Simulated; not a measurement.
Computed results, one entry a study.

**AlBiTe3 (invented, perovskite type): runs on the way to band edges**

Symmetry: Pm-3m, No. 221, cubic system. The conventional cell has a = 5.338 Å, b = 5.338 Å, c = 5.338 Å, α = 90.00°, β = 90.00°, γ = 90.00°. Nearest to Bi lie 12 Te at 3.77 Å. Al has 6 Te at 2.67 Å nearest. Nearest to Te lie 2 Al at 2.67 Å and 4 Bi at 3.77 Å. Farther neighbours and most contacts between anions are not listed.

```yaml
method: DFT PBE, scalar-relativistic, plane waves, PAW
program: unnamed code
settings_of_one_run: cutoff 420 eV, 8×8×8 k-mesh, Gaussian occupations, smearing width 0.1 eV
cost: 4 runs, 14 s in all on 4 threads of Intel Xeon 6975P-C (Granite Rapids), shared host (the runs of this entry)
notes: The structure was built from a prototype and need not be the compound’s stable phase. The structure was built on a prototype and is not known to exist; its stability against other structures was not tested.
volume_per_atom: 30.4 Å³
gap_on_the_k_mesh_of_the_ground_state: 0 eV
```

No gap separates filled and empty bands on the k-mesh, so the crystal is a metal or semimetal at this level and has no band edges to analyse. Spin–orbit coupling is left out, which can shift and split bands of the heavier elements.

[Launcher and loader lines and one remark on files are left out of these logs.]

[Logs are printed without paths, hosts, clocks, repeated set-up lines and the standing remarks that a program may print on its own settings, such as how far it seeks lower states.]

[Hosts, paths, dates, database ids (printed as entryN), source tags and the programs' standing remarks are cut or masked in the printed files.]
